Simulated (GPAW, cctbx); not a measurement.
## What do these deviations say about the bonding?

RbZnBr3, Fmmm (no. 69), a = 10.8081 Å, b = 10.8190 Å, c = 10.8705 Å, α = 90.00°, β = 90.00°, γ = 90.00°.

| atom | mult. | x | y | z |
| --- | --- | --- | --- | --- |
| Rb1 | 8 | 3/4 | 1/4 | 1/4 |
| Br1 | 8 | 1/2 | 0 | 0.2540 |
| Br2 | 8 | 1/2 | 0.2738 | 0 |
| Br3 | 8 | 0.7229 | 0 | 0 |
| Zn1 | 4 | 0 | 0 | 0 |
| Zn2 | 4 | 1/2 | 0 | 0 |

The cell comes from substitution in a known structure type and wasn't matched to any measured phase.

Absolute values of the static structure factors of the conventional cell from DFT (PBE, GPAW) against free spherical atoms, in electrons:

```csv
hkl,d (Å),free atoms,crystal
111,6.254,1.27,1.29
002,5.435,214.20,213.23
020,5.410,225.36,224.96
200,5.404,228.74,228.52
022,3.834,238.42,235.37
202,3.832,241.62,238.69
220,3.823,252.19,249.61
113,3.274,23.00,23.17
131,3.263,138.24,139.32
311,3.261,158.58,159.84
```

**Question.** Which way does charge move, and which reflections show it best?

Project each element's phase sum on the total phase. At low angle |F| should rise if density moves to atoms that scatter in phase and fall if it moves to atoms that scatter against it.

| hkl | Rb in phase | Br in phase | Zn in phase | change (e) | (%) |
| --- | --- | --- | --- | --- | --- |
| 111 | 0.0 | 0.0 | 0.0 | +0.02 | +1.6 |
| 002 | -8.0 | +8.0 | +8.0 | -0.97 | -0.5 |
| 020 | -8.0 | +8.4 | +8.0 | -0.40 | -0.2 |
| 200 | -8.0 | +8.5 | +8.0 | -0.22 | -0.1 |
| 022 | +8.0 | -7.6 | +8.0 | -3.04 | -1.3 |
| 202 | +8.0 | -7.5 | +8.0 | -2.93 | -1.2 |
| 220 | +8.0 | -7.2 | +8.0 | -2.58 | -1.0 |
| 113 | 0.0 | +0.8 | 0.0 | +0.17 | +0.7 |

Low-angle reflections that set elements apart and change by more than 0.05 e: 002, 020, 200, 022, 202, 220 and 113. The real-space density gives Voronoi charges Rb +0.21, Br -0.20, Zn +0.41 e. The signs that these charges predict hold for 022, 202, 220 and 113 and fail for 002, 020 and 200, so the simple rule can't give the direction here. The reflections see the density near the nuclei and the atoms' change of size and shape; Voronoi cells count what crosses the midplanes.

Run times and hardware (RbZnBr3), on shared hosts:

| program | run | level | atoms | k-mesh | cutoff | hardware | wall time |
| --- | --- | --- | --- | --- | --- | --- | --- |
| GPAW | relaxation | PBE | 10 | 3×3×3 | 570 eV | 4 MPI ranks of Arm Neoverse V1 | 9 min |
| GPAW | SCF and density | PBE | 10 | 4×4×4 | 450 eV | 4 MPI ranks of Arm Neoverse V1 | 58 s |
| cctbx | structure factors | – | – | – | – | 1 thread of Arm Neoverse V1 | 0.32 s |

Each time is that of one step. Some steps read the files of earlier runs, which need not all be listed here.

[Outputs are excerpts: Python notices, other lines and further rows are left out; steps that failed or that the build refused (PBEsol, TPSS) are not shown.]

[Logs are printed without paths, hosts, clocks, repeated set-up lines and the standing remarks that a program may print on its own settings, such as how far it seeks lower states.]
